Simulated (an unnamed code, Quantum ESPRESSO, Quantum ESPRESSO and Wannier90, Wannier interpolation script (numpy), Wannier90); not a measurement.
**Berry curvature and Hall response of free-standing square V monolayer, spacing 2.841 A**

Wanted: a Wannier model of free-standing square V monolayer, spacing 2.841 A with spin–orbit coupling, checked against the run, and its Hall response.

Program: Quantum ESPRESSO and Wannier90. Level of theory: PBEsol, plane waves, spinors with spin–orbit coupling; Wannier interpolation. Results are calculated unless marked as measured.

**1. Set-up**

The cell holds 1 atom: 1 V. Cell: a = 2.841 Å, b = 2.841 Å, c = 14.000 Å, α = 90.0°, β = 90.0°, γ = 90.0°. model lattice. Vacuum lies along c.

Structure file:

```cif
data_structure
_symmetry_space_group_name_H-M 'P 1'
_symmetry_Int_Tables_number 1
_cell_length_a 2.8410
_cell_length_b 2.8410
_cell_length_c 14.0000
_cell_angle_alpha 90.000
_cell_angle_beta 90.000
_cell_angle_gamma 90.000
_cell_volume 113.00
loop_
_atom_site_label
_atom_site_type_symbol
_atom_site_fract_x
_atom_site_fract_y
_atom_site_fract_z
_atom_site_occupancy
V1 V 0.00000 0.00000 0.50000 1
```

 

**2. Self-consistent run**

Anomalous and spin Hall currents need spin–orbit coupling here, so the states are spinors from the start. The run fixes the density and the energy scale for the windows of the Wannier step. With the coupling on, the direction of the moments lowers the symmetry and decides which components may be finite.

Starting order: parallel moments, majority spin along (0.00, 0.00, 1.00).

scf.in reads:

```
&control
  calculation = 'scf', prefix = 'w', outdir = './tmp', pseudo_dir = './pseudo'
/
&system
  ibrav = 0, nat = 1, ntyp = 1
  ecutwfc = 85
  occupations = 'smearing', smearing = 'fd', degauss = 0.003675
  nbnd = 29
  noncolin = .true., lspinorb = .true.
  starting_magnetization(1) = 0.173, angle1(1) = 0.0000, angle2(1) = 0.0000
/
&electrons
  conv_thr = 1e-09, mixing_beta = 0.4, mixing_mode = 'local-TF', electron_maxstep = 100
/
CELL_PARAMETERS angstrom
 2.84100000 0.00000000 0.00000000
 0.00000000 2.84100000 0.00000000
 0.00000000 0.00000000 14.00000000
ATOMIC_SPECIES
 V 1.0 V.upf
ATOMIC_POSITIONS crystal
 V 0.00000000 0.00000000 0.50000000
K_POINTS automatic
 7 7 1 0 0 0
```

The run is started by

```bash
OMP_NUM_THREADS=1 mpirun -n 2 pw.x -nk 2 -in scf.in > scf.out
```

Log:

```text
[excerpt: banner, timings and solver notes left out]
Program PWSCF v.7.5 starts
     bravais-lattice index     =            0
     lattice parameter (alat)  =       5.3687  a.u.
     unit-cell volume          =     762.5479 (a.u.)^3
     number of atoms/cell      =            1
     number of atomic types    =            1
     number of electrons       =        13.00
     number of Kohn-Sham states=           29
     kinetic-energy cutoff     =      85.0000  Ry
     charge density cutoff     =     340.0000  Ry
     scf convergence threshold =      1.0E-09
     mixing beta               =       0.4000
     number of iterations used =            8  local-TF  mixing
     Exchange-correlation= PBESOL
                           (   1   4  10   8   0   0   0)
     Noncollinear calculation with spin-orbit
     celldm(1)=   5.368712  celldm(2)=   0.000000  celldm(3)=   0.000000
     celldm(4)=   0.000000  celldm(5)=   0.000000  celldm(6)=   0.000000
     crystal axes: (cart. coord. in units of alat)
               a(1) = (   1.000000   0.000000   0.000000 )
               a(2) = (   0.000000   1.000000   0.000000 )
               a(3) = (   0.000000   0.000000   4.927842 )
     reciprocal axes: (cart. coord. in units 2 pi/alat)
               b(1) = (  1.000000  0.000000  0.000000 )
               b(2) = (  0.000000  1.000000  0.000000 )
               b(3) = (  0.000000  0.000000  0.202929 )
     PseudoPot. # 1 for V  read from file:
     ./pseudo/V.upf
     Pseudo is Norm-conserving + core correction, Zval = 13.0
     Generated using ONCVPSP code by D. R. Hamann
     atomic species   valence    mass     pseudopotential
     V                13.00     1.00000     V ( 1.00)
     16 Sym. Ops., with inversion, found
   Cartesian axes
     site n.     atom                  positions (alat units)
         1        V      tau(   1) = (   0.0000000   0.0000000   2.4639212  )
     number of k points=    10  Fermi-Dirac smearing, width (Ry)=  0.0037
                       cart. coord. in units 2pi/alat
        k(    1) = (   0.0000000   0.0000000   0.0000000), wk =   0.0204082
        k(    2) = (   0.0000000   0.1428571   0.0000000), wk =   0.0816327
        k(    3) = (   0.0000000   0.2857143   0.0000000), wk =   0.0816327
        k(    4) = (   0.0000000   0.4285714   0.0000000), wk =   0.0816327
        k(    5) = (   0.1428571   0.1428571   0.0000000), wk =   0.0816327
        k(    6) = (   0.1428571   0.2857143   0.0000000), wk =   0.1632653
        k(    7) = (   0.1428571   0.4285714   0.0000000), wk =   0.1632653
        k(    8) = (   0.2857143   0.2857143   0.0000000), wk =   0.0816327
[... cut ...]
          k = 0.1429 0.4286 0.0000 ( 10091 PWs)   bands (ev):
   -66.3151 -63.7126 -40.6480 -40.4115 -40.0141 -38.0883 -37.5547 -37.3383
    -3.2554  -2.9151  -2.3082  -1.8119  -1.3497  -1.3134  -0.6102  -0.4693
    -0.3780   1.0219   1.2692   1.3945   2.9816   3.0568   4.6176   5.0588
     5.8638   6.2028   6.2830   7.2137   7.3851
          k = 0.2857 0.2857 0.0000 ( 10109 PWs)   bands (ev):
   -66.3127 -63.7102 -40.6375 -40.4096 -40.0423 -38.0719 -37.5889 -37.3365
    -3.3234  -2.4713  -2.1171  -1.9998  -1.9369  -1.8655  -1.0632  -0.1747
     0.5578   0.6055   0.6507   1.0773   2.6872   4.2002   5.1202   5.5326
     6.4178   6.4276   6.6827   6.9822   7.1327
          k = 0.2857 0.4286 0.0000 ( 10119 PWs)   bands (ev):
   -66.3028 -63.6999 -40.6788 -40.4020 -40.0784 -38.1149 -37.6247 -37.3276
    -3.1734  -2.6632  -1.9831  -1.8358  -1.8148  -1.5648  -0.2735   0.5382
     0.6011   0.7327   1.3410   2.3632   3.5976   4.3889   5.5364   5.8779
     6.9563   7.1876   7.3815   8.3424   8.4842
          k = 0.4286 0.4286 0.0000 ( 10097 PWs)   bands (ev):
   -66.2929 -63.6896 -40.7115 -40.3944 -40.1212 -38.1463 -37.6694 -37.3190
    -3.5888  -2.4713  -2.3898  -2.2369  -1.4846  -0.4712  -0.0040   0.1090
     1.5637   1.9757   2.3544   3.5997   3.6901   5.4705   6.1835   7.5116
     7.6084   8.2110   8.4103   8.9550   9.1650
     the Fermi energy is    -1.4814 ev
!    total energy              =    -147.19182352 Ry
     estimated scf accuracy    <          4.1E-10 Ry
     smearing contrib. (-TS)   =      -0.00141948 Ry
     internal energy E=F+TS    =    -147.19040404 Ry
     The total energy is F=E-TS. E is the sum of the following terms:
     one-electron contribution =    -323.70024770 Ry
     hartree contribution      =     159.40457184 Ry
     xc contribution           =     -22.56289348 Ry
     ewald contribution        =      39.66816530 Ry
     total magnetization       =     0.00    -0.00     3.32 Bohr mag/cell
     absolute magnetization    =     3.32 Bohr mag/cell
     convergence has been achieved in  15 iterations
     XML data file, charge density, pseudopotentials, collected wavefunctions
     Called by init_run:
     Called by electrons:
     Called by c_bands:
     Called by *egterg:
     Called by h_psi:
                                        0.00s GPU  (     375 calls)
     General routines
     Parallel routines
=------------------------------------------------------------------------------=
   JOB DONE.
=------------------------------------------------------------------------------=
=------------------------------------------------------------------------------=
   JOB DONE.
=------------------------------------------------------------------------------=
```

Wall time 56 s (2 MPI ranks of Arm Neoverse V2, shared host); 1.9 min of CPU time.

This step gave:

- Fermi energy: -1.481 eV
- magnetization: 0, 0, 3.32 μB
- absolute magnetization: 3.32 μB

Spin moment in the sphere by atom:

| atom | x (μB) | y (μB) | z (μB) | size |
| --- | --- | --- | --- | --- |
| V1 | 0.00 | 0.00 | 2.63 | 2.63 |

The run ends ferromagnetic, in the typed pattern.

**3. Reference path**

A path that lies mostly off the mesh serves as the test of the interpolation.

bands.in reads:

```
&control
  calculation = 'bands', prefix = 'w', outdir = './tmp', pseudo_dir = './pseudo', verbosity = 'low'
/
&system
  ibrav = 0, nat = 1, ntyp = 1
  ecutwfc = 85
  occupations = 'smearing', smearing = 'fd', degauss = 0.003675
  nbnd = 29
  noncolin = .true., lspinorb = .true.
  starting_magnetization(1) = 0.173, angle1(1) = 0.0000, angle2(1) = 0.0000
/
&electrons
  conv_thr = 1e-09, mixing_beta = 0.4, mixing_mode = 'local-TF', electron_maxstep = 100, diago_full_acc = .true.
/
CELL_PARAMETERS angstrom
 2.84100000 0.00000000 0.00000000
 0.00000000 2.84100000 0.00000000
 0.00000000 0.00000000 14.00000000
ATOMIC_SPECIES
 V 1.0 V.upf
ATOMIC_POSITIONS crystal
 V 0.00000000 0.00000000 0.50000000
K_POINTS crystal_b
4
 0.00000000 0.00000000 0.00000000 10
 0.00000000 0.50000000 0.00000000 10
 0.50000000 0.50000000 0.00000000 10
 0.00000000 0.00000000 0.00000000 10
```

The run is started by

```bash
OMP_NUM_THREADS=1 mpirun -n 2 pw.x -nk 2 -in bands.in > bands.out
```

Log:

```text
[excerpt: banner, timings and solver notes left out]
[banner, memory and clock lines left out]
     bravais-lattice index     =            0
     lattice parameter (alat)  =       5.3687  a.u.
     unit-cell volume          =     762.5479 (a.u.)^3
     number of atoms/cell      =            1
     number of atomic types    =            1
     number of electrons       =        13.00
     number of Kohn-Sham states=           29
     kinetic-energy cutoff     =      85.0000  Ry
     charge density cutoff     =     340.0000  Ry
     Exchange-correlation= PBESOL
[...]
-0.3240  -0.1098  -0.0461   1.5150   1.5216   1.6313   2.3080   2.7148
     3.3379   3.7968   3.9333   4.4861   6.8368
          k = 0.0000 0.0000 0.0000 ( 10077 PWs)   bands (ev):
   -66.3485 -63.7475 -40.4972 -40.4379 -39.8922 -37.9290 -37.4347 -37.3685
    -5.9844  -4.5968  -3.7177  -2.6789  -1.4280  -1.0896  -1.0667  -1.0119
    -0.2687  -0.1009  -0.0958   1.5488   1.5765   1.5777   2.2206   2.6278
     3.2348   3.6810   3.8498   4.4078   6.7332
     XML data file, pseudopotentials, collected wavefunctions
                                        0.00s GPU  (     801 calls)
                                        0.00s GPU  (     801 calls)
```

Run time: 80 s. Hardware: 2 MPI ranks.

**4. Non-self-consistent run**

This interface needs every point of a uniform mesh, without symmetry, and many empty states for the outer window.

nscf.in reads:

```
&control
  calculation = 'nscf', prefix = 'w', outdir = './tmp', pseudo_dir = './pseudo', verbosity = 'low'
/
&system
  ibrav = 0, nat = 1, ntyp = 1
  ecutwfc = 85
  occupations = 'smearing', smearing = 'fd', degauss = 0.003675
  nbnd = 89
  noncolin = .true., lspinorb = .true.
  starting_magnetization(1) = 0.173, angle1(1) = 0.0000, angle2(1) = 0.0000
  nosym = .true., noinv = .true.
/
&electrons
  conv_thr = 1e-09, mixing_beta = 0.4, mixing_mode = 'local-TF', electron_maxstep = 100, diago_full_acc = .true.
/
CELL_PARAMETERS angstrom
 2.84100000 0.00000000 0.00000000
 0.00000000 2.84100000 0.00000000
 0.00000000 0.00000000 14.00000000
ATOMIC_SPECIES
 V 1.0 V.upf
ATOMIC_POSITIONS crystal
 V 0.00000000 0.00000000 0.50000000
K_POINTS crystal
25
 0.0000000000 0.0000000000 0.0000000000 0.04000000
 0.0000000000 0.2000000000 0.0000000000 0.04000000
 0.0000000000 0.4000000000 0.0000000000 0.04000000
 ... (the rest of the uniform mesh)
```

The run is started by

```bash
OMP_NUM_THREADS=1 mpirun -n 2 pw.x -nk 2 -in nscf.in > nscf.out
```

Log:

```text
[excerpt: banner, timings and solver notes left out]
[banner, memory and clock lines left out]
     bravais-lattice index     =            0
     lattice parameter (alat)  =       5.3687  a.u.
     unit-cell volume          =     762.5479 (a.u.)^3
     number of atoms/cell      =            1
     number of atomic types    =            1
     number of electrons       =        13.00
     number of Kohn-Sham states=           89
     kinetic-energy cutoff     =      85.0000  Ry
     charge density cutoff     =     340.0000  Ry
[...]
18.8197  19.3006  19.4202  19.5676  19.7338  19.9198  19.9867  20.0080
    20.1030  20.3628  20.7470  20.7692  21.2823  21.5627  21.7456  22.0304
    23.1515  23.3476  24.0008  24.2147  24.4743  24.8436  24.8740  24.9662
    25.2058  25.3342  25.5610  25.8064  25.9400  25.9794  26.3375  26.8081
    26.9991
     the Fermi energy is    -1.5682 ev
     (compare with:    -1.4814 eV, computed in scf)
     XML data file, pseudopotentials, collected wavefunctions
                                        0.00s GPU  (     705 calls)
                                        0.00s GPU  (     705 calls)
```

Elapsed: 4.9 min, on 2 MPI ranks; 9.7 min of CPU time.

**5. The interface to Wannier90**

Overlaps between neighbouring points give spreads and the position operator; the spin matrices serve the spin current.

pw2wan.in reads:

```
&inputpp
  outdir = './tmp', prefix = 'w', seedname = 'w'
  write_mmn = .true., write_amn = .true., write_spn = .true., spn_formatted = .true.
/
```

The run is started by

```bash
OMP_NUM_THREADS=1 mpirun -n 2 pw2wannier90.x -in pw2wan.in > pw2wannier90.out
```

Log:

```text
[excerpt: banner, timings and solver notes left out]
[banner, memory and clock lines left out]
     Reading nscf_save data
     ./tmp/w.save/
     IMPORTANT: XC functional enforced from input :
     Exchange-correlation= PBESOL
                           (   1   4  10   8   0   0   0)
     Any further DFT definition will be discarded
     Please, verify this is what you really want
     Reading collected, re-writing distributed wavefunctions
      Spin CASE ( non-collinear )
  Wannier mode is: standalone
  -----------------
  *** Reading nnkp
  -----------------
[...]
0.000000    0.000000    2.463921  1  1  1    1.000000
[... cut ...]
  *** Compute  A projections
  Number of local k points =       25
  AMN calculated
  ---------------
  *** Compute  M
  ---------------
  Number of local k points =       25
  MMN calculated
  ------------------
  *** Compute  Spin
  ------------------
  Number of local k points =       25
  SPIN calculated
  *** Orbital terms are not computed
  *** SHC terms are not computed
  ----------------
  *** Write bands
  ----------------
  *** Plot info is not printed
  *** Parity info is not printed
  ------------
  *** Stop pp
  ------------
     Internal routines:
     Internal routines:
```

Run time: 37 s. Hardware: 2 MPI ranks; 74 s of CPU time.

**6. Wannier90**

The subspace is chosen for smoothness across the zone with the frozen states kept; with no localisation steps the functions are the projections of the trial orbitals on that subspace.

w.win reads:

```
num_wann = 18
num_bands = 81
exclude_bands = 1-8
dis_win_max = 24.99
dis_froz_max = 1.52
dis_num_iter = 100
dis_conv_tol = 1e-7
dis_mix_ratio = 0.8
num_iter = 0
conv_tol = 1e-6
conv_window = 4
num_print_cycles = 50
guiding_centres = true
spinors = true
spn_formatted = true
write_u_matrices = true
begin projections
f=0.000000,0.000000,0.500000:s;p;d
end projections
begin unit_cell_cart
ang
 2.84100000 0.00000000 0.00000000
 0.00000000 2.84100000 0.00000000
 0.00000000 0.00000000 14.00000000
end unit_cell_cart
begin atoms_frac
V 0.00000000 0.00000000 0.50000000
end atoms_frac
mp_grid = 5 5 1
begin kpoints
 0.0000000000 0.0000000000 0.0000000000
 0.0000000000 0.2000000000 0.0000000000
 0.0000000000 0.4000000000 0.0000000000
 ... (the rest of the uniform mesh)
end kpoints
```

The run is started by

```bash
OMP_NUM_THREADS=1 mpirun -n 2 wannier90.x w > wannier90.out
```

Log:

```text
[excerpt: banners, tables of k-points and intermediate centres left out]
                                    SYSTEM
                                    ------
                              Lattice Vectors (Ang)
                    a_1     2.841000   0.000000   0.000000
                    a_2     0.000000   2.841000   0.000000
                    a_3     0.000000   0.000000  14.000000
                   Unit Cell Volume:     112.99793  (Ang^3)
                        Reciprocal-Space Vectors (Ang^-1)
                    b_1     2.211610   0.000000   0.000000
                    b_2     0.000000   2.211610   0.000000
                    b_3     0.000000   0.000000   0.448799
 *----------------------------------------------------------------------------*
 |   Site       Fractional Coordinate          Cartesian Coordinate (Ang)     |
 +----------------------------------------------------------------------------+
 | v    1   0.00000   0.00000   0.50000   |    0.00000   0.00000   7.00000    |
 *----------------------------------------------------------------------------*
                                ------------
                                K-POINT GRID
                                ------------
             Grid size =  5 x  5 x  1      Total points =   25
 *---------------------------------- MAIN ------------------------------------*
 |  Number of Wannier Functions               :                18             |
 |  Number of Objective Wannier Functions     :                18             |
 |  Number of input Bloch states              :                81             |
 |  Output verbosity (1=low, 5=high)          :                 1             |
[... cut ...]
 |  Iter     Omega_I(i-1)      Omega_I(i)      Delta (frac.)   |<-- DIS
 +---------------------------------------------------------------------+<-- DIS
[... further iterations ...]
             <<<      Delta < 1.000E-07  over  3 iterations     >>>
             <<< Disentanglement convergence criteria satisfied >>>
        Final Omega_I    18.56489736 (Ang^2)
 +----------------------------------------------------------------------------+
 Writing checkpoint file w.chk... done
 *------------------------------- WANNIERISE ---------------------------------*
[... further iterations ...]
 | Iter  Delta Spread     RMS Gradient      Spread (Ang^2)  |<-- CONV
 +--------------------------------------------------------------------+<-- CONV
 Initial State
      0     0.303E+02     0.0000000000       30.2514795289  <-- CONV
 Final State
  WF centre and spread    1  ( -0.000000, -0.000000,  7.000000 )     2.33552494
  WF centre and spread    2  (  0.000000,  0.000000,  7.000000 )     2.39218648
  WF centre and spread    3  ( -0.000000,  0.000000,  7.000000 )     3.37879608
  WF centre and spread    4  ( -0.000000, -0.000000,  7.000000 )     2.85453741
  WF centre and spread    5  ( -0.000000, -0.000000,  7.000000 )     2.59495721
  WF centre and spread    6  (  0.000000, -0.000000,  7.000000 )     2.71195075
  WF centre and spread    7  ( -0.000000, -0.000000,  7.000000 )     2.59495721
  WF centre and spread    8  ( -0.000000,  0.000000,  7.000000 )     2.71195075
  WF centre and spread    9  ( -0.000000, -0.000000,  7.000000 )     0.82438359
  WF centre and spread   10  (  0.000000,  0.000000,  7.000000 )     1.09265541
  WF centre and spread   11  ( -0.000000, -0.000000,  7.000000 )     0.84021585
  WF centre and spread   12  ( -0.000000,  0.000000,  7.000000 )     1.02950236
  WF centre and spread   13  ( -0.000000,  0.000000,  7.000000 )     0.84021585
  WF centre and spread   14  (  0.000000,  0.000000,  7.000000 )     1.02950236
  WF centre and spread   15  ( -0.000000, -0.000000,  7.000000 )     0.68391086
  WF centre and spread   16  (  0.000000,  0.000000,  7.000000 )     0.69321833
  WF centre and spread   17  ( -0.000000, -0.000000,  7.000000 )     0.77697400
  WF centre and spread   18  (  0.000000, -0.000000,  7.000000 )     0.86604008
  Sum of centres and spreads ( -0.000000,  0.000000,126.000000 )    30.25147953
         Spreads (Ang^2)       Omega I      =    18.564897362
        ================       Omega D      =     0.000023746
                               Omega OD     =    11.686558421
    Final Spread (Ang^2)       Omega Total  =    30.251479529
 Writing checkpoint file w.chk... done
 *---------------------------------------------------------------------------*
 |                               PLOTTING                                    |
 *---------------------------------------------------------------------------*
 All done: wannier90 exiting
```

Numbers from this step:

```
gauge-invariant spread : 18.56 Å²
diagonal spread        : 2.37e-5 Å²
off-diagonal spread    : 11.69 Å²
total spread           : 30.25 Å²
```

(Part 1 of 3 ends here.)

[Logs and program files are shortened in this print: banners, set-up blocks, solver, clock and traceback lines can be left out without a mark of their own.]

[Logs are printed without paths, hosts, clocks, repeated set-up lines and the standing remarks that a program may print on its own settings, such as how far it seeks lower states.]

[Hosts, paths, dates, database ids (printed as entryN), source tags and the programs' standing remarks are cut or masked in the printed files.]

[Where a cell is said to come from a database of computed structures, the database is the Materials Project.]

[Lattice constants of own cells that a recipe calls measured were typed without a cited source.]
